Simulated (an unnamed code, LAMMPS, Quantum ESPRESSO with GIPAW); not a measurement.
# 29Si and 17O NMR of a model of silicate glass

Which local units give which NMR lines? A small periodic model is made and every site computed. The system is a silicate glass of 24 atoms, Si4K8O12.

**1. Melt and quench**

A disordered network takes many picoseconds of dynamics to form, which is cheap only with a classical potential.

4 SiO2 and 4 K2O are placed at random in a cube, melted at 3500 K and cooled at 20 K/ps under a pair potential with partial charges, then annealed from 600 K and put through a short minimisation. The parameters are a working set for making starting structures, not a validated force field for this composition.

Contents of glass.data:

```
glass

24 atoms
3 atom types

0 7.3681 xlo xhi
0 7.3681 ylo yhi
0 7.3681 zlo zhi

Masses

1 28.085 # Si
2 39.098 # K
3 15.999 # O

Atoms # charge

1 1 2.4000 2.3028 2.5178 6.4091
2 1 2.4000 2.5408 2.8147 1.6806
3 1 2.4000 4.1766 2.7368 5.3921
4 1 2.4000 3.0889 4.7258 1.7442
5 2 0.6000 6.1499 0.1992 5.1407
6 2 0.6000 5.2098 5.2296 7.0049
7 2 0.6000 6.3214 3.1020 1.9779
8 2 0.6000 0.8721 4.7445 1.2109
9 2 0.6000 0.4502 3.7476 4.4164
10 2 0.6000 4.2447 3.3463 3.0631
11 2 0.6000 0.3360 3.3672 7.1911
12 2 0.6000 0.1641 1.3639 1.4836
13 3 -1.2000 2.9955 5.0372 5.9696
14 3 -1.2000 5.3691 5.5039 1.4139
15 3 -1.2000 7.1862 2.0261 5.1047
16 3 -1.2000 6.0579 1.6994 3.2791
17 3 -1.2000 0.5687 5.7589 3.0699
18 3 -1.2000 5.9532 2.7133 6.3475
19 3 -1.2000 4.6607 1.3269 7.3530
20 3 -1.2000 1.9304 0.4797 0.8334
21 3 -1.2000 3.5962 0.9528 1.9466
22 3 -1.2000 1.4167 6.1095 5.8709
23 3 -1.2000 1.1531 0.1032 2.3982
24 3 -1.2000 1.6669 1.0570 5.5517
```

Contents of in.glass:

```
units metal
atom_style charge
boundary p p p
read_data glass.data
pair_style hybrid/overlay coul/dsf 0.25 8.0 pedone 5.5
pair_coeff * * coul/dsf
pair_coeff 1 1 pedone 0 1 1 20 # Si-Si
pair_coeff 1 2 pedone 0 1 1 20 # Si-K
pair_coeff 1 3 pedone 0.340554 2.0067 2.1 1 # Si-O
pair_coeff 2 2 pedone 0 1 1 20 # K-K
pair_coeff 2 3 pedone 0.011612 2.062605 3.305308 5 # K-O
pair_coeff 3 3 pedone 0.042395 1.379316 3.618701 22 # O-O
neigh_modify every 1 delay 0 check yes one 4000
minimize 1e-6 1e-6 300 3000
reset_timestep 0
timestep 0.001
velocity all create 3500 6282 mom yes rot yes
thermo_style custom step temp pe press vol density
thermo 5000
fix 1 all nvt temp 3500 3500 0.1
run 20000
unfix 1
timestep 0.002
thermo 6666
dump 1 all custom 16000 quench.dump id type xs ys zs
dump_modify 1 sort id
fix 2 all nvt temp 3500 300 0.1
run 80000
unfix 2
undump 1
thermo 2500
fix 3 all npt temp 600 300 0.1 iso 1.0 1.0 1.0
run 15000
unfix 3
fix 4 all box/relax iso 0.0
minimize 1e-10 1e-8 2000 20000
write_dump all custom final.dump id type xs ys zs modify sort id
```

Launch:

```console
$ lmp -in in.glass -log none -nocite
```

Numbers of over 12 decimals in the logs are rounded to 6 here.

Output:

```text
LAMMPS
  orthogonal box = (0 0 0) to (7.3681 7.3681 7.3681)
  24 atoms
   Step          Temp          E_pair         E_mol          TotEng         Press
         0   0             -46.385686      0             -46.385686      430365.93
        96   0             -252.19012      0             -252.19012     -6453.4319
Minimization stats:
  Stopping criterion = linesearch alpha is zero
  Energy initial, next-to-last, final =
     -46.385686  -252.190117572481  -252.190117572481
   Step          Temp          PotEng         Press          Volume        Density
         0   3500          -252.19012      21331.74       400.00603      2.5618076
      5000   4323.0896     -241.86327      65752.528      400.00603      2.5618076
     10000   2913.9739     -243.046        61608.015      400.00603      2.5618076
     15000   3736.623      -237.25         78128.84       400.00603      2.5618076
     20000   3778.957      -240.05684      88503.623      400.00603      2.5618076
   Step          Temp          PotEng         Press          Volume        Density
     20000   3778.957      -240.05684      88503.623      400.00603      2.5618076
     26664   2597.1963     -239.59732      33801.179      400.00603      2.5618076
     33330   2272.9152     -241.38195      63483.149      400.00603      2.5618076
     39996   2942.9005     -247.25669      28874.854      400.00603      2.5618076
     46662   1903.4839     -244.22682     -30915.455      400.00603      2.5618076
     53328   1959.6006     -245.01674      63900.473      400.00603      2.5618076
     59994   2313.0013     -246.87257      36986.621      400.00603      2.5618076
     66660   1429.2138     -247.57984      31497.998      400.00603      2.5618076
     73326   839.63395     -249.02474      15879.466      400.00603      2.5618076
     79992   1233.1342     -248.31564      24800.052      400.00603      2.5618076
     86658   997.51676     -250.01506      9207.0037      400.00603      2.5618076
     93324   780.5527      -251.03967      2846.4445      400.00603      2.5618076
     99990   317.61473     -251.91615      10481.469      400.00603      2.5618076
    100000   281.84882     -251.92921     -643.28067      400.00603      2.5618076
   Step          Temp          PotEng         Press          Volume        Density
    100000   281.84882     -251.92921     -643.28067      400.00603      2.5618076
    102500   713.68525     -251.11855     -9107.4417      418.59916      2.4480185
    105000   459.39348     -251.23516     -20331.639      406.38283      2.5216087
    107500   357.13078     -251.26903     -2159.2012      405.9971       2.5240045
    110000   411.87433     -251.3188      -7172.6282      394.09053      2.6002617
    112500   382.55758     -251.3752       803.15018      401.23222      2.5539786
    115000   212.548       -251.79273      11979.518      393.53284      2.6039466
WARNING: Energy due to 1 extra global DOFs will be included in minimizer energies
   Step          Temp          PotEng         Press          Volume        Density
    115000   212.548       -251.79273      11979.518      393.53284      2.6039466
    115025   212.548       -251.80663      8024.6419      395.1496       2.5932925
Minimization stats:
  Stopping criterion = linesearch alpha is zero
  Energy initial, next-to-last, final =
     -251.792728406737  -251.806633658003  -251.806633658003
```

Hardware: 1 thread of Intel Xeon at 2.30GHz, shared host.

**2. DFT relaxation**

NMR parameters follow bond lengths and angles closely, so the start is relaxed by DFT first. Cell and atoms are free.

This step: DFT, PBE, plane waves, PAW, scalar-relativistic, relaxation; PAW set soft_1 (unnamed code).

Contents of input.yaml:

```yaml
crystal:
  lattice:
    - [7.3381601163, 0.0, 0.0]
    - [0.0, 7.3381601163, 0.0]
    - [0.0, 0.0, 7.3381601163]
  atoms:
    - { symbol: Si, position: [0.246072, 0.447366, 0.614912] }
    - { symbol: Si, position: [0.007642, 0.785354, 0.471188] }
    - { symbol: Si, position: [0.377311, 0.910921, 0.040123] }
    - { symbol: Si, position: [0.156198, 0.158598, 0.343303] }
    - { symbol: K, position: [0.70604, 0.705659, 0.911132] }
    - { symbol: K, position: [0.721653, 0.241977, 0.67333] }
    - { symbol: K, position: [0.99843, 0.035312, 0.849948] }
    - { symbol: K, position: [0.485499, 0.871008, 0.620808] }
    - { symbol: K, position: [0.084914, 0.531678, 0.054701] }
    - { symbol: K, position: [0.703919, 0.020048, 0.290524] }
    - { symbol: K, position: [0.455302, 0.41321, 0.063156] }
    - { symbol: K, position: [0.647585, 0.555025, 0.399189] }
    - { symbol: O, position: [0.839395, 0.800201, 0.601557] }
    - { symbol: O, position: [0.268863, 0.069312, 0.16971] }
    - { symbol: O, position: [0.54094, 0.03449, 0.950471] }
    - { symbol: O, position: [0.928384, 0.758999, 0.265789] }
    - { symbol: O, position: [0.468141, 0.772477, 0.177053] }
    - { symbol: O, position: [0.979869, 0.256629, 0.292984] }
    - { symbol: O, position: [0.449352, 0.504138, 0.682658] }
    - { symbol: O, position: [0.266781, 0.809425, 0.896673] }
    - { symbol: O, position: [0.140167, 0.624038, 0.536789] }
    - { symbol: O, position: [0.282299, 0.294964, 0.453639] }
    - { symbol: O, position: [0.106255, 0.981593, 0.464477] }
    - { symbol: O, position: [0.131948, 0.340099, 0.765108] }
  symmetry: { detect: false }
kpoints:
  mp_grid: { grid: [2, 2, 2] }
scf:
  occupations: { method: fermi_dirac, width: 0.05 }
hamiltonian:
  xc: pbe
  pseudopotentials: { kind: paw, paw: { folder: soft_1 } }
output:
  forces: true
  stress: true
relax:
  f_tol: 0.04
  max_steps: 100
  escape_saddle: false
  cell: { stress_tol: 0.4, fix: [] }
```

Launch:

```console
$ dft run input.yaml --threads 4 --pin off --max-ram 14336MiB --backend cpu --events-out ev --progress --plain --runs-dir out
```

Output:

```text
Engine: dft, aarch64-unknown-linux-gnu
Pseudopotentials: kind: paw
Pseudopotential: Si, paw, valence charge 4, recommended cutoff 420 eV (normal), soft_1/Si.paw
Pseudopotential: K, paw, valence charge 9, recommended cutoff 420 eV (normal), soft_1/K.paw
Pseudopotential: O, paw, valence charge 6, recommended cutoff 420 eV (normal), soft_1/O.paw
Functional definition: PBE
  parameter kappa = 0.804
  parameter beta = 0.066725
  exchange = pbe_x(kappa = kappa, mu = beta*pi^2/3)
  correlation = pbe_c(beta = beta)
Crystal: 24 atoms, lattice volume = 395.150 Å³
Basis set: ecut = 420 eV, 7809 PW (Γ), exchange–correlation on 100×100×100 points (8 copies of the dense FFT grid, shifted against one another)
Bands: 104, of which v1, the nominal top of the filled ones, is band 80 counted from 1 (79 counted from 0)
Symmetry: 1 space group operations
k-points: 8
Non-local potential: Si, projectors of the file, l = 0: 2, l = 1: 2, l = 2: 1
Non-local potential: K, projectors of the file, l = 0: 3, l = 1: 2, l = 2: 2
Non-local potential: O, projectors of the file, l = 0: 2, l = 1: 2, l = 2: 1
PAW form: soft (Blöchl's): semilocal exchange-correlation on the pseudo side does not see the compensation charge
PAW one-centre angular grid: Si, 110 points (default); XC on 64 Gauss nodes
PAW one-centre angular grid: K, 110 points (default); XC on 64 Gauss nodes
PAW one-centre angular grid: O, 110 points (default); XC on 64 Gauss nodes
Initial density: superposition of atomic densities (chi_scale 0.1, normalization cell, long waves kept (reshape's long-wave potential 0.69 eV rms))
Initial wavefunctions: pseudopotential atomic-orbital guess
Functional: x = pbe(κ = 0.804, μ = 0.219515), c = pbe(β = 0.066725)
SCF iter   1: F=—  HF=-21689.694921 eV  |F-HF|=—  |Δ(HF+E_count)|=         —  Δρ=7.77e-2  dr2=7.98e1  ethr=3.10e-3  ⟨swp⟩=8.0  Hψ=4168  notcnv=0  defer=67
preconditioner: auto → Kerker (q_TF=auto, 2.347 Å⁻¹)  [metal: Δε(μ)=0.019 eV  Ē_g=13.530 eV  σ=0.050 eV  W_gap=0.09  n_scr=80 (ndim 8)  ℏωp=22.4 eV  f_vac=0.000  D(μ)=13.60/eV (n_scr^D=92)]
SCF iter   2: F=—  HF=-21681.998834 eV  |F-HF|=—  |Δ(HF+E_count)|=    7.70e0  Δρ=3.85e-2  dr2=2.04e1  ethr=3.10e-3  ⟨swp⟩=3.0  Hψ=1584  notcnv=0  defer=128
preconditioner: auto → Resta (q_TF=auto, 2.347 Å⁻¹)  ε∞=3.6  [insulator: Δε(μ)=0.504 eV  Ē_g=13.944 eV  σ=0.050 eV  W_gap=0.98  n_scr=80 (ndim 8)  ℏωp=22.4 eV  f_vac=0.000  D(μ)=0.14/eV (n_scr^D=0)  ε∞_Penn≈3.6]
SCF iter   3: F=—  HF=-21677.478603 eV  |F-HF|=—  |Δ(HF+E_count)|=    4.52e0  Δρ=3.39e-2  dr2=9.04e0  ethr=3.10e-3  ⟨swp⟩=3.4  Hψ=1672  notcnv=0  defer=130
SCF iter   4: F=—  HF=-21675.682132 eV  |F-HF|=—  |Δ(HF+E_count)|=    1.80e0  Δρ=1.32e-2  dr2=2.83e0  ethr=3.10e-3  ⟨swp⟩=3.0  Hψ=1339  notcnv=0  defer=133
SCF iter   5: F=—  HF=-21674.914075 eV  |F-HF|=—  |Δ(HF+E_count)|=   7.68e-1  Δρ=8.79e-3  dr2=8.83e-1  ethr=1.77e-3  ⟨swp⟩=3.9  Hψ=1079  notcnv=0  defer=133
SCF iter   6: F=—  HF=-21674.727451 eV  |F-HF|=—  |Δ(HF+E_count)|=   1.87e-1  Δρ=5.35e-3  dr2=2.48e-1  ethr=5.52e-4  ⟨swp⟩=4.2  Hψ=1163  notcnv=0  defer=139
SCF iter   7: F=—  HF=-21674.699007 eV  |F-HF|=—  |Δ(HF+E_count)|=   2.84e-2  Δρ=2.85e-3  dr2=1.03e-1  ethr=1.55e-4  ⟨swp⟩=3.1  Hψ=1239  notcnv=0  defer=143
SCF iter   8: F=—  HF=-21674.692049 eV  |F-HF|=—  |Δ(HF+E_count)|=   6.96e-3  Δρ=1.63e-3  dr2=3.00e-2  ethr=6.46e-5  ⟨swp⟩=3.8  Hψ=1133  notcnv=0  defer=143
SCF iter   9: F=—  HF=-21674.689211 eV  |F-HF|=—  |Δ(HF+E_count)|=   2.84e-3  Δρ=7.27e-4  dr2=4.35e-3  ethr=1.88e-5  ⟨swp⟩=2.4  Hψ=1154  notcnv=0  defer=143
SCF iter  10: F=—  HF=-21674.687794 eV  |F-HF|=—  |Δ(HF+E_count)|=   1.42e-3  Δρ=1.96e-4  dr2=1.16e-4  ethr=2.72e-6  ⟨swp⟩=2.2  Hψ=1342  notcnv=0  defer=143
SCF iter  11: F=—  HF=-21674.687824 eV  |F-HF|=—  |Δ(HF+E_count)|=   3.00e-5  Δρ=4.96e-5  dr2=9.05e-6  ethr=7.25e-8  ⟨swp⟩=2.0  Hψ=1330  notcnv=0  defer=143
[...]
basis re-selected at this cell: Δ(F+E_penalty+E_count) = -2.342e-3 eV, ΔP = +0.003 GPa vs the last step (what re-selecting the basis moved, of the pressure what is left beyond the Pulay correction that the steps carried, after the strain that the cell walked since its last selection, with what the two solves' SCF thresholds leave and, on support functions, any second-order correction that the steps lacked; it is no m [...]
SCF converged after 4 iterations
Free energy (F): -21679.286827 eV
Harris-Foulkes:  -21679.286827 eV  (|F-HF|=5.03e-9)
Internal energy: -21679.286827 eV  (E = F + TS)
E sigma→0 (E₀):  -21679.286827 eV
Fermi energy:    4.959466 eV
--- Per-component energies (eV) ---
  E_band       = -1088.658626
  E_kinetic    = 4268.989312
  E_local      = -11066.490205  (includes V_loc(G=0)·N_el)
  E_nonlocal   = 815.123337
  E_hartree    = 4145.242097
  E_xc         = -2184.556343
  E_vxc        = -2631.619138  (∫ρ·V_xc dr)
  E_paw        = -10258.757885  (= ΣΔE_a)
  E_vpaw       = -765.154885  (= ΣTr[D̂ρ^β])
  E_aug_tail   = 0.009475  (compensation charges beyond the density's cutoff)
  E_ewald      = -7398.846616
  E_smearing   = -0.000000  (= −TS)
  E_closure    = -0.000000  (closes the sum)
  Σ components = -21679.286827   (vs F -21679.286827, Δ=0.00e0)
--- Forces (eV/Å), atoms counted from 1 ---
  atom   1  Si    -0.01132217     0.00946561    -0.00795948
  atom   2  Si    -0.00592290    -0.01388659    -0.01473833
  atom   3  Si    -0.00558149     0.01278683     0.00081751
  atom   4  Si    -0.00060147    -0.02122126    -0.02100544
  atom   5  K      0.00003581     0.00048470     0.00097174
  atom   6  K     -0.00424810    -0.00255560    -0.00459183
  atom   7  K      0.00080704    -0.00225043     0.00038785
  atom   8  K      0.00564322     0.00820670     0.00529925
  atom   9  K     -0.00321652     0.00181793     0.00010523
  atom  10  K     -0.00220264    -0.00336495    -0.00606186
  atom  11  K      0.00508791    -0.00565437     0.00930248
  atom  12  K      0.00981636     0.00767812    -0.00463607
  atom  13  O     -0.00099867     0.00206865     0.00798698
  atom  14  O      0.00393740    -0.00074814     0.00281184
[...]
atom  20  O     -0.00441098     0.00153882    -0.00805421
  atom  21  O      0.00451120     0.00413170     0.01003662
  atom  22  O      0.00070444     0.00537462     0.00767638
  atom  23  O     -0.00062644     0.00950314     0.00795265
  atom  24  O      0.00777354     0.00310328    -0.00361362
  max |Σ_I F_I| component: 2.08e-5 eV/Å
--- Stress (GPa, compression-positive) ---
       -0.009468       0.016702       0.040924
        0.016704      -0.012268       0.007870
        0.040923       0.007869      -0.012427
  P = ⅓ Tr σ = -0.0114 GPa (-0.114 kbar)
--- Relaxed structure (60 steps of the walk, 54 accepted, 4 SCFs on fresh bases) ---
  F+E_penalty+E_count = -21679.28682684 eV   max|allowed force component| = 2.122e-2 eV/Å   (the final SCF, on the basis selected at the relaxed cell)
  cell:  # Å, volume = 455.1585 Å³
    - [6.967582, 0.685137, 0.970565]
    - [0.685137, 7.335965, 0.086690]
    - [0.970565, 0.086690, 9.122528]
  atoms:
    - { symbol: Si, position: [0.196555, 0.431222, 0.578208] }
    - { symbol: Si, position: [-0.00746942, 0.813190, 0.460673] }
    - { symbol: Si, position: [0.470165, 0.949669, 0.056341] }
    - { symbol: Si, position: [0.118092, 0.165461, 0.335835] }
    - { symbol: K, position: [0.791067, 0.690960, 0.823656] }
    - { symbol: K, position: [0.761296, 0.195183, 0.684635] }
    - { symbol: K, position: [0.942676, -0.035194, 1.076436] }
    - { symbol: K, position: [0.385352, 0.797360, 0.668606] }
    - { symbol: K, position: [0.335203, 0.559275, 0.163519] }
    - { symbol: K, position: [0.582716, 0.094721, 0.373927] }
    - { symbol: K, position: [0.267426, 0.256547, -0.112717] }
    - { symbol: K, position: [0.720581, 0.569815, 0.344962] }
    - { symbol: O, position: [0.765721, 0.855684, 0.563607] }
    - { symbol: O, position: [0.303221, 0.103895, 0.186684] }
    - { symbol: O, position: [0.616157, 0.078470, 0.955390] }
    - { symbol: O, position: [1.009181, 0.750876, 0.292001] }
    - { symbol: O, position: [0.589172, 0.789152, 0.145116] }
    - { symbol: O, position: [0.911807, 0.233854, 0.290470] }
    - { symbol: O, position: [0.421345, 0.393089, 0.602185] }
    - { symbol: O, position: [0.341655, 0.866449, 0.954722] }
    - { symbol: O, position: [0.135887, 0.659637, 0.547825] }
    - { symbol: O, position: [0.199331, 0.327712, 0.415191] }
    - { symbol: O, position: [0.105994, 0.997686, 0.463539] }
    - { symbol: O, position: [0.029828, 0.377809, 0.718411] }
```

It took 5.6 min on 4 threads of Arm Neoverse V1, shared host; peak memory 1.3 GiB.

The steps of the relaxation (22 of 64):

| step | energy less that of the first step (eV) | largest force component (eV/Å) | pressure (GPa) | volume (Å³) |
| --- | --- | --- | --- | --- |
| 1 | 0.0000 | 3.6338 | 7.03 | 395.15 |
| 4 | -2.6919 | 0.7150 | 0.53 | 412.05 |
| 7 | -3.1655 | 0.3121 | -0.21 | 423.41 |
| 10 | -3.5942 | 0.4219 | 0.11 | 422.86 |
| 13 | -3.7337 | 0.2390 | 0.12 | 421.56 |
| 16 | -3.7651 | 0.1732 | 0.18 | 424.50 |
| 19 | -3.7845 | 0.0763 | -0.03 | 429.02 |
| 22* | -4.0992 | 0.0150 | 0.96 | 428.83 |
| 25 | -4.2581 | 0.1175 | 0.01 | 450.01 |
| 28 | -4.2795 | 0.0624 | -0.01 | 452.72 |
| 31 | -4.2958 | 0.0591 | -0.03 | 449.87 |
| 34 | -4.3029 | 0.1287 | -0.03 | 449.56 |
| 37 | -4.3115 | 0.0483 | -0.01 | 448.44 |
| 40 | -4.3183 | 0.1070 | -0.06 | 448.56 |
| 43 | -4.3292 | 0.0576 | -0.04 | 448.31 |
| 46* | -4.4417 | 0.0211 | 0.23 | 448.01 |
| 49 | -4.4742 | 0.1322 | 0.00 | 450.70 |
| 52 | -4.4944 | 0.1564 | -0.08 | 453.95 |
| 55 | -4.5224 | 0.2666 | -0.24 | 455.77 |
| 58 | -4.5469 | 0.0656 | 0.05 | 453.36 |
| 61* | -4.5911 | 0.0233 | 0.12 | 453.55 |
| 64* | -4.6001 | 0.0212 | -0.01 | 455.16 |

Relaxation steps marked * repeat the geometry before them on a plane-wave basis chosen anew for their cell, so energy and pressure can jump there. Other such steps can lie between the rows shown. Relaxation steps 17, 20, 29, 44, 57, 59 were tried and not accepted.

| cell as run | before | after | change |
| --- | --- | --- | --- |
| a (Å) | 7.338 | 7.068 | -3.7 % |
| b (Å) | 7.338 | 7.368 | +0.4 % |
| c (Å) | 7.338 | 9.174 | +25.0 % |
| α (°) | 90.00 | 88.23 | -2.0 % |
| β (°) | 90.00 | 76.01 | -15.5 % |
| γ (°) | 90.00 | 79.06 | -12.2 % |
| volume (Å³/atom) | 16.46 | 18.96 | +15.2 % |

The atoms that moved most (Å, as changes of fractional coordinates times the final cell):

| atom | dx | dy | dz | length |
| --- | --- | --- | --- | --- |
| K11 | -1.587 | -1.293 | -1.800 | 2.726 |
| K9 | 1.868 | 0.383 | 1.238 | 2.274 |
| K7 | -0.217 | -0.536 | 2.006 | 2.088 |
| O19 | -0.349 | -0.841 | -0.771 | 1.193 |
| K10 | -0.712 | 0.472 | 0.650 | 1.073 |
| O20 | 0.617 | 0.475 | 0.607 | 0.987 |
| K8 | -0.702 | -0.605 | 0.332 | 0.984 |
| O24 | -0.731 | 0.203 | -0.522 | 0.921 |

The relaxed structure:

```cif
data_structure
_symmetry_space_group_name_H-M 'P 1'
_symmetry_Int_Tables_number 1
_cell_length_a 7.0681
_cell_length_b 7.3684
_cell_length_c 9.1744
_cell_angle_alpha 88.227
_cell_angle_beta 76.011
_cell_angle_gamma 79.060
_cell_volume 455.16
loop_
_atom_site_label
_atom_site_type_symbol
_atom_site_fract_x
_atom_site_fract_y
_atom_site_fract_z
_atom_site_occupancy
Si1 Si 0.19656 0.43122 0.57821 1
Si2 Si 0.99253 0.81319 0.46067 1
Si3 Si 0.47017 0.94967 0.05634 1
Si4 Si 0.11809 0.16546 0.33584 1
K5 K 0.79107 0.69096 0.82366 1
K6 K 0.76130 0.19518 0.68463 1
K7 K 0.94268 0.96481 0.07644 1
K8 K 0.38535 0.79736 0.66861 1
K9 K 0.33520 0.55927 0.16352 1
K10 K 0.58272 0.09472 0.37393 1
K11 K 0.26743 0.25655 0.88728 1
K12 K 0.72058 0.56981 0.34496 1
O13 O 0.76572 0.85568 0.56361 1
O14 O 0.30322 0.10389 0.18668 1
O15 O 0.61616 0.07847 0.95539 1
O16 O 0.00918 0.75088 0.29200 1
O17 O 0.58917 0.78915 0.14512 1
O18 O 0.91181 0.23385 0.29047 1
O19 O 0.42134 0.39309 0.60219 1
O20 O 0.34166 0.86645 0.95472 1
O21 O 0.13589 0.65964 0.54782 1
O22 O 0.19933 0.32771 0.41519 1
O23 O 0.10599 0.99769 0.46354 1
O24 O 0.02983 0.37781 0.71841 1
```

(Continued in part 2 of 3.)

[Banner, clock, file and message-heading lines were taken out of the pw.x and gipaw.x logs.]

[Logs are printed without paths, hosts, clocks, repeated set-up lines and the standing remarks that a program may print on its own settings, such as how far it seeks lower states.]

[Hosts, paths, dates, database ids (printed as entryN), source tags and the programs' standing remarks are cut or masked in the printed files.]

[Where a shifted k mesh is named, it is that of the shielding runs; field gradients and relaxations by the unnamed code can have run on the unshifted mesh.]

[This study's Quantum ESPRESSO runs used a patched development version (8.0dev).]
